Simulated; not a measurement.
**Doped leads and a thin layer: AgCl/CaS**

Wanted: conductance against doping for AgCl/CaS. The lead is AgCl rock salt(001) and the layer set into it CaS rock salt(001), on a common net of side 3.967 Å (+0.0 % and -1.8 % against typed lattice constants near PBE's). Layer spacings come from each crystal relaxed along the normal on that net, and the joins take the mean spacing. The first steps treat the bulk crystals alone.

Calculated with an electronic-structure code; PBE DFT, plane waves, PAW files, in the first sound run; inputs show where later runs differ.

Most raw output is cut from this account.

## 1. Starting point

Symmetry: I4/mmm, No. 139, tetragonal system. Conventional cell: a = 3.967 Å, b = 3.967 Å, c = 5.780 Å, α = 90.00°, β = 90.00°, γ = 90.00°. Nearest to S lie 6 Ca at 2.81 to 2.89 Å. Nearest to Ca lie 6 S at 2.81 to 2.89 Å. Farther neighbours and most contacts between anions are not listed.

Structure file:

```cif
data_structure
_symmetry_space_group_name_H-M 'I4/mmm'
_symmetry_Int_Tables_number 139
_cell_length_a 3.9670
_cell_length_b 3.9670
_cell_length_c 5.7799
_cell_angle_alpha 90.000
_cell_angle_beta 90.000
_cell_angle_gamma 90.000
_cell_volume 90.96
loop_
_atom_site_label
_atom_site_type_symbol
_atom_site_symmetry_multiplicity
_atom_site_Wyckoff_symbol
_atom_site_fract_x
_atom_site_fract_y
_atom_site_fract_z
_atom_site_occupancy
S1 S 2 a 0.00000 0.00000 0.00000 1
Ca1 Ca 2 b 0.50000 0.50000 0.00000 1
```

## 2. Relaxing along the normal, strain -0.0175, crystal CaS rock salt(001)

The crystal is held to the common net and relaxed along the normal.

input.yaml

```yaml
crystal:
  lattice:
    - [3.967, 0.0, 0.0]
    - [0.0, 3.967, 0.0]
    - [0.0, 0.0, 5.7798703586]
  atoms:
    - { symbol: S, position: [0.0, 0.0, 0.0] }
    - { symbol: Ca, position: [0.5, 0.5, 0.0] }
    - { symbol: S, position: [0.5, 0.5, 0.5] }
    - { symbol: Ca, position: [0.0, 0.0, 0.5] }
kpoints:
  mp_grid: { grid: [6, 6, 4] }
scf:
  occupations: { method: fixed }
  max_iter: 120
hamiltonian:
  xc: pbe
output: {}
relax:
  f_tol: 0.01
  max_steps: 40
  cell: { fix: [a, b, angles] }
```

Started as:

```sh
dft run input.yaml --threads 4 --pin off --max-ram 16384MiB --backend cpu --events-out ev --progress --plain --runs-dir out
```

The job ended after 2.6 s (4 threads of Arm Neoverse V2, shared host; peak memory 0.37 GiB; 9.1 s of CPU time).

The steps of the relaxation:

```tsv
step	energy less that of the first step (eV)	largest force component (eV/Å)	pressure (GPa)	volume (Å³)
1	0.0000	0.0000	1.57	90.96
2	-0.0007	0.0000	1.92	90.39
3	-0.0008	0.0000	1.84	90.53
4*	-0.0008	0.0000	1.84	90.53
```

Relaxation steps marked * repeat the geometry before them on a plane-wave basis chosen anew for their cell, so energy and pressure can jump there.

Forces are held to the 32 operations that the run works with; a distortion that breaks them can't arise in this run.

```tsv
conventional cell, symmetrised	before	after	change
a (Å)	3.967	3.967	+0.0 %
b (Å)	3.967	3.967	+0.0 %
c (Å)	5.780	5.752	-0.5 %
volume (Å³/atom)	22.74	22.63	-0.5 %
```

The relaxed structure:

```cif
data_structure
_symmetry_space_group_name_H-M 'P 1'
_symmetry_Int_Tables_number 1
_cell_length_a 3.9670
_cell_length_b 3.9670
_cell_length_c 5.7525
_cell_angle_alpha 90.000
_cell_angle_beta 90.000
_cell_angle_gamma 90.000
_cell_volume 90.53
loop_
_atom_site_label
_atom_site_type_symbol
_atom_site_fract_x
_atom_site_fract_y
_atom_site_fract_z
_atom_site_occupancy
S1 S 0.00000 0.00000 0.00000 1
Ca2 Ca 0.50000 0.50000 0.00000 1
S3 S 0.50000 0.50000 0.50000 1
Ca4 Ca 0.00000 0.00000 0.50000 1
```

This step gave:

```yaml
free_energy: -5446.4964 eV
fermi_energy: 6.185 eV
pressure: 1.838 GPa
```

## 3. The bulk crystal and its band edges, strain -0.0175, crystal CaS rock salt(001)

The band edges of this cell are searched, off the mesh as well.

Edit input.yaml of step 2 so:

```diff
@@ -4,3 +4,3 @@
     - [0.0, 3.967, 0.0]
-    - [0.0, 0.0, 5.7798703586]
+    - [0.0, 0.0, 5.7524578086]
   atoms:
@@ -12,2 +12,3 @@
   mp_grid: { grid: [6, 6, 4] }
+  band_path: { path: [VBM, CBM], npoints: 24 }
 scf:
@@ -17,6 +18,7 @@
   xc: pbe
-output: {}
-relax:
-  f_tol: 0.01
-  max_steps: 40
-  cell: { fix: [a, b, angles] }
+output:
+  eigenvalues: true
+checkpoint:
+  write: CaS.run
+  compress: false
+  write_wavefunctions: false
```

Run time: 2.9 s. Hardware: 4 threads; peak memory 0.34 GiB; 10 s of CPU time.

Numbers from this step:

* free energy: -5446.4963 eV
* gap on the k-mesh: 2.306 eV
* gap on path: 2.306 eV, by band count; negative where bands overlap
* edge places on path: 0, 1.120 1/A along the path

Electronic bands along the path, in eV, zero at the Fermi level (highest filled level under fixed occupations); v1 is the highest filled band, c1 the lowest empty one:

```tsv
point	v4	v3	v2	v1	c1	c2	c3	c4
VBM	-0.77	-0.02	0.00	0.00	2.32	4.03	4.20	4.22
halfway	-1.79	-1.63	-0.59	-0.57	3.09	4.90	4.90	5.05
CBM	-0.87	-0.87	-0.84	-0.84	2.31	2.31	5.63	5.63
```

The searched edges give 2.31 eV, as on the mesh.

## 4. Relaxing along the normal, strain 0, crystal AgCl rock salt(001)

System of this step: AgCl. It takes space group Fm-3m (No. 225, cubic). The conventional cell has a = 5.610 Å, b = 5.610 Å, c = 5.610 Å, α = 90.00°, β = 90.00°, γ = 90.00°. Cl has 6 Ag at 2.80 to 2.81 Å nearest. Nearest to Ag lie 6 Cl at 2.80 to 2.81 Å. Farther neighbours and most contacts between anions are not listed.

input.yaml

```yaml
crystal:
  lattice:
    - [3.967, 0.0, 0.0]
    - [0.0, 3.967, 0.0]
    - [0.0, 0.0, 5.6098703586]
  atoms:
    - { symbol: Cl, position: [0.0, 0.0, 0.0] }
    - { symbol: Ag, position: [0.5, 0.5, 0.0] }
    - { symbol: Cl, position: [0.5, 0.5, 0.5] }
    - { symbol: Ag, position: [0.0, 0.0, 0.5] }
kpoints:
  mp_grid: { grid: [6, 6, 4] }
scf:
  occupations: { method: fixed }
  max_iter: 120
hamiltonian:
  xc: pbe
output: {}
relax:
  f_tol: 0.01
  max_steps: 40
  cell: { fix: [a, b, angles] }
```

Run time: 2 s. Hardware: 4 threads; peak memory 0.4 GiB.

Little changed from the start: no atom moved by 0.005 Å and no cell edge by 0.1 %.

Numbers from this step:

| Quantity | Value |
| --- | --- |
| free energy | -17341.7969 eV |
| Fermi energy | 7.532 eV |
| pressure | 0.03502 GPa |

## 5. The bulk crystal and its band edges, strain 0, crystal AgCl rock salt(001)

The band edges of the next crystal.

input.yaml, the sections that differ from step 4:

```yaml
kpoints:
  mp_grid: { grid: [6, 6, 6] }
  band_path: { path: [VBM, CBM], npoints: 24 }
output:
  eigenvalues: true
checkpoint:
  write: AgCl.run
  compress: false
  write_wavefunctions: false
# crystal, scf, hamiltonian: as in step 4
# relax: removed
```

Elapsed: 4.9 s, on 4 threads; peak memory 0.38 GiB; 18 s of CPU time.

Numbers from this step:

```
gap on the k-mesh   : 0.9223 eV
gap on path         : 0.9223 eV, by band count; negative where bands overlap
edge places on path : 0, 0.9699 1/A along the path
```

Electronic bands along the path, in eV, zero at the Fermi level (highest filled level under fixed occupations); v1 is the highest filled band, c1 the lowest empty one:

```tsv
point	v4	v3	v2	v1	c1	c2	c3	c4
VBM	0.00	0.00	0.00	0.00	4.33	4.33	6.35	6.35
halfway	-0.99	-0.91	-0.75	-0.75	2.91	3.98	6.57	7.79
CBM	-2.10	-1.86	-1.86	-1.80	0.92	2.43	8.02	8.53
```

The searched edges give 0.922 eV, as on the mesh.

## 6. Conductance between doped leads, carrier density 1e21 holes a cm³

This step: PBE DFT, plane waves, PAW files; ballistic transmission by layer matching, the first crystal as both leads.

System of this step: AgCl (8) / CaS (2). The cell holds 20 atoms: 8 Cl, 8 Ag, 2 S and 2 Ca. Cell: a = 3.967 Å, b = 3.967 Å, c = 28.192 Å, α = 90.0°, β = 90.0°, γ = 90.0°. Regions: 0: AgCl, 16 atoms (8 Cl and 8 Ag); 1: CaS, 4 atoms (2 S and 2 Ca). The structure's axis is c. The cell carries charge +0.44366.

A background charge fills the lead's band edge, with occupations at 300 K and a denser mesh for the small Fermi surface.

input.yaml

```yaml
crystal:
  lattice:
    - [3.967, 0.0, 0.0]
    - [0.0, 3.967, 0.0]
    - [0.0, 0.0, 28.191939243]
  atoms:
    - { symbol: Cl, position: [0.0, 0.0, 0.0] }
    - { symbol: Ag, position: [0.5, 0.5, 0.0] }
    - { symbol: Cl, position: [0.5, 0.5, 0.0994942262] }
    - { symbol: Ag, position: [0.0, 0.0, 0.0994942262] }
    - { symbol: Cl, position: [0.0, 0.0, 0.1989884523] }
    - { symbol: Ag, position: [0.5, 0.5, 0.1989884523] }
    - { symbol: Cl, position: [0.5, 0.5, 0.2984826785] }
    - { symbol: Ag, position: [0.0, 0.0, 0.2984826785] }
    - { symbol: Cl, position: [0.0, 0.0, 0.3979769047] }
    - { symbol: Ag, position: [0.5, 0.5, 0.3979769047] }
    - { symbol: Cl, position: [0.5, 0.5, 0.4974711309] }
    - { symbol: Ag, position: [0.0, 0.0, 0.4974711309] }
    - { symbol: Cl, position: [0.0, 0.0, 0.596965357] }
    - { symbol: Ag, position: [0.5, 0.5, 0.596965357] }
    - { symbol: Cl, position: [0.5, 0.5, 0.6964595832] }
    - { symbol: Ag, position: [0.0, 0.0, 0.6964595832] }
    - { symbol: S, position: [0.0, 0.0, 0.797218244] }
    - { symbol: Ca, position: [0.5, 0.5, 0.797218244] }
    - { symbol: S, position: [0.5, 0.5, 0.8992413393] }
    - { symbol: Ca, position: [0.0, 0.0, 0.8992413393] }
total_charge: 0.44366
kpoints:
  mp_grid: { grid: [12, 12, 3] }
scf:
  occupations: { method: fermi_dirac, width: 0.02585 }
  max_iter: 120
hamiltonian:
  xc: pbe
output:
  eigenvalues: true
  transmission: { leads: [[6, 8]], kmesh: [24, 24] }
  write_potential: true
  write_density: true
  volumetric_format: npy
```

Run time: 15 min. Hardware: 4 threads; peak memory 9.1 GiB; 54 min of CPU time.

This step gave:

```
free energy                                         : -74817.0232 eV
Fermi energy                                        : 7.218 eV
transmission at the Fermi level (a spin, zone mean) : 0.06620
channels of the lower lead                          : 0.2778
potential step in the lower lead                    : 30.4 meV
ballistic conductance of the lower lead             : 1.64e14 S/m²
junction conductance                                : 4.07e13 S/m²
error estimates by source, in the log's order       : 0.5, 2, 15.8, 29012, 20.8 %
resistance-area product beyond the leads            : 0.01843 Ω um²
```

One spin. The transmission, zone mean by energy, zero at the Fermi level of the second SCF:

```tsv
energy (eV)	transmission, zone mean
-0.259	0.333
-0.233	0.339
-0.207	0.352
-0.181	0.338
-0.155	0.323
-0.129	0.315
-0.103	0.269
-0.078	0.233
-0.052	0.183
-0.026	0.129
0.000	0.0662
0.026	0.0171
0.052	0
0.078	0
0.103	0
0.129	0
0.155	0
0.181	0
0.207	0
0.233	0
0.259	0
```

One spin. Table of open channels, zone mean by energy, zero at the Fermi level of the second SCF:

```tsv
energy (eV)	open channels, zone mean
-0.259	1.19
-0.233	1.14
-0.207	1.15
-0.181	1.06
-0.155	0.986
-0.129	0.958
-0.103	0.875
-0.078	0.722
-0.052	0.722
-0.026	0.514
0.000	0.278
0.026	0.125
0.052	0
0.078	0
0.103	0
0.129	0
0.155	0
0.181	0
0.207	0
0.233	0
0.259	0
```

Transmission over k1 and k2. At 0.0000 eV from the Fermi level.

Values, 12 rows by 16 columns, each cell a mean:
```
0.000 0.000 0.000 0.000 0.000 0.000 0.155 0.520 0.633 0.493 0.000 0.000 0.000 0.000 0.000 0.000
0.000 0.000 0.000 0.000 0.000 0.000 0.533 0.152 0.000 0.303 0.381 0.000 0.000 0.000 0.000 0.000
0.000 0.000 0.000 0.000 0.000 0.000 0.000 0.000 0.000 0.000 0.000 0.000 0.000 0.000 0.000 0.000
0.000 0.000 0.000 0.000 0.000 0.000 0.000 0.000 0.000 0.000 0.000 0.000 0.000 0.000 0.000 0.000
0.029 0.282 0.649 0.035 0.000 0.000 0.000 0.000 0.000 0.000 0.000 0.000 0.000 0.071 0.740 0.184
0.126 0.700 0.000 0.000 0.000 0.000 0.000 0.000 0.000 0.000 0.000 0.000 0.000 0.000 0.293 0.522
0.071 0.609 0.303 0.000 0.000 0.000 0.000 0.000 0.000 0.000 0.000 0.000 0.000 0.000 0.575 0.403
0.000 0.000 0.346 0.035 0.000 0.000 0.000 0.000 0.000 0.000 0.000 0.000 0.000 0.071 0.311 0.000
0.000 0.000 0.000 0.000 0.000 0.000 0.000 0.000 0.000 0.000 0.000 0.000 0.000 0.000 0.000 0.000
0.000 0.000 0.000 0.000 0.000 0.000 0.071 0.000 0.000 0.000 0.071 0.000 0.000 0.000 0.000 0.000
0.000 0.000 0.000 0.000 0.000 0.000 0.589 0.569 0.440 0.701 0.311 0.000 0.000 0.000 0.000 0.000
0.000 0.000 0.000 0.000 0.000 0.000 0.029 0.108 0.201 0.097 0.000 0.000 0.000 0.000 0.000 0.000
```
Columns: k1 (b1) from -0.5 to 0.458; rows upwards: k2 (b2) from -0.5 to 0.458.

Open channels of the lower lead over k1 and k2. At 0.0000 eV from the Fermi level.

Values, 12 rows by 16 columns, each cell a mean:
```
0.00 0.00 0.00 0.00 0.00 0.00 0.67 2.00 2.67 2.00 0.00 0.00 0.00 0.00 0.00 0.00
0.00 0.00 0.00 0.00 0.00 0.00 1.67 0.33 0.00 0.67 1.33 0.00 0.00 0.00 0.00 0.00
0.00 0.00 0.00 0.00 0.00 0.00 0.00 0.00 0.00 0.00 0.00 0.00 0.00 0.00 0.00 0.00
0.00 0.00 0.00 0.00 0.00 0.00 0.00 0.00 0.00 0.00 0.00 0.00 0.00 0.00 0.00 0.00
0.33 1.00 1.67 0.33 0.00 0.00 0.00 0.00 0.00 0.00 0.00 0.00 0.00 0.67 1.67 1.00
3.67 2.33 0.00 0.00 0.00 0.00 0.00 0.00 0.00 0.00 0.00 0.00 0.00 0.00 0.67 2.67
2.00 2.00 0.67 0.00 0.00 0.00 0.00 0.00 0.00 0.00 0.00 0.00 0.00 0.00 1.33 2.00
0.00 0.00 1.00 0.33 0.00 0.00 0.00 0.00 0.00 0.00 0.00 0.00 0.00 0.67 0.67 0.00
0.00 0.00 0.00 0.00 0.00 0.00 0.00 0.00 0.00 0.00 0.00 0.00 0.00 0.00 0.00 0.00
0.00 0.00 0.00 0.00 0.00 0.00 0.67 0.00 0.00 0.00 0.67 0.00 0.00 0.00 0.00 0.00
0.00 0.00 0.00 0.00 0.00 0.00 1.33 1.33 1.00 1.67 0.67 0.00 0.00 0.00 0.00 0.00
0.00 0.00 0.00 0.00 0.00 0.00 0.33 2.33 3.67 1.67 0.00 0.00 0.00 0.00 0.00 0.00
```
Columns: k1 (b1) from -0.5 to 0.458; rows upwards: k2 (b2) from -0.5 to 0.458.

G = 4.1e13 S/m² (1/G = 0.0245 Ω µm²). The largest error estimate is 29012 %, from the leads' potential steps. In the worse lead the potential repeats within 30 meV, which the program flags as too much for a lead, so the lead is short or a field runs through it.

## 7. Conductance between doped leads, carrier density 5e20 holes a cm³

Another carrier density.

Edit input.yaml of step 6 so:

```diff
@@ -26,3 +26,3 @@
     - { symbol: Ca, position: [0.0, 0.0, 0.8992413393] }
-total_charge: 0.44366
+total_charge: 0.22183
 kpoints:
```

Run time: 14 min. Hardware: 4 threads; peak memory 9.1 GiB.

This step gave:

One spin. Table of transmission, zone mean by energy, zero at the Fermi level of the second SCF:

```tsv
energy (eV)	transmission, zone mean
-0.259	0.329
-0.233	0.335
-0.207	0.328
-0.181	0.321
-0.155	0.299
-0.129	0.261
-0.103	0.224
-0.078	0.169
-0.052	0.108
-0.026	0.0558
0.000	0.00437
0.026	0
0.052	0
0.078	0
0.103	0
0.129	0
0.155	0
0.181	0
0.207	0
0.233	0
0.259	0
```

One spin. Open channels, zone mean against energy, zero at the Fermi level of the second SCF:

```tsv
energy (eV)	open channels, zone mean
-0.259	1.10
-0.233	1.14
-0.207	1.04
-0.181	0.986
-0.155	0.917
-0.129	0.806
-0.103	0.736
-0.078	0.653
-0.052	0.472
-0.026	0.236
0.000	0.0694
0.026	0
0.052	0
0.078	0
0.103	0
0.129	0
0.155	0
0.181	0
0.207	0
0.233	0
0.259	0
```

Transmission over k1 and k2. At 0.0000 eV from the Fermi level.

Values, 12 rows by 16 columns, each cell a mean:
```
0.000 0.000 0.000 0.000 0.000 0.000 0.000 0.061 0.116 0.031 0.000 0.000 0.000 0.000 0.000 0.000
0.000 0.000 0.000 0.000 0.000 0.000 0.000 0.000 0.000 0.000 0.000 0.000 0.000 0.000 0.000 0.000
0.000 0.000 0.000 0.000 0.000 0.000 0.000 0.000 0.000 0.000 0.000 0.000 0.000 0.000 0.000 0.000
0.000 0.000 0.000 0.000 0.000 0.000 0.000 0.000 0.000 0.000 0.000 0.000 0.000 0.000 0.000 0.000
0.000 0.000 0.000 0.000 0.000 0.000 0.000 0.000 0.000 0.000 0.000 0.000 0.000 0.000 0.000 0.000
0.076 0.073 0.000 0.000 0.000 0.000 0.000 0.000 0.000 0.000 0.000 0.000 0.000 0.000 0.000 0.147
0.031 0.031 0.000 0.000 0.000 0.000 0.000 0.000 0.000 0.000 0.000 0.000 0.000 0.000 0.000 0.061
0.000 0.000 0.000 0.000 0.000 0.000 0.000 0.000 0.000 0.000 0.000 0.000 0.000 0.000 0.000 0.000
0.000 0.000 0.000 0.000 0.000 0.000 0.000 0.000 0.000 0.000 0.000 0.000 0.000 0.000 0.000 0.000
0.000 0.000 0.000 0.000 0.000 0.000 0.000 0.000 0.000 0.000 0.000 0.000 0.000 0.000 0.000 0.000
0.000 0.000 0.000 0.000 0.000 0.000 0.000 0.000 0.000 0.000 0.000 0.000 0.000 0.000 0.000 0.000
0.000 0.000 0.000 0.000 0.000 0.000 0.000 0.062 0.119 0.031 0.000 0.000 0.000 0.000 0.000 0.000
```
Columns: k1 (b1) from -0.5 to 0.458; rows upwards: k2 (b2) from -0.5 to 0.458.

(Continued in part 2 of 2.)

[Logs are printed without paths, hosts, clocks, repeated set-up lines and the standing remarks that a program may print on its own settings, such as how far it seeks lower states.]

[Hosts, paths, dates, database ids (printed as entryN), source tags and the programs' standing remarks are cut or masked in the printed files.]
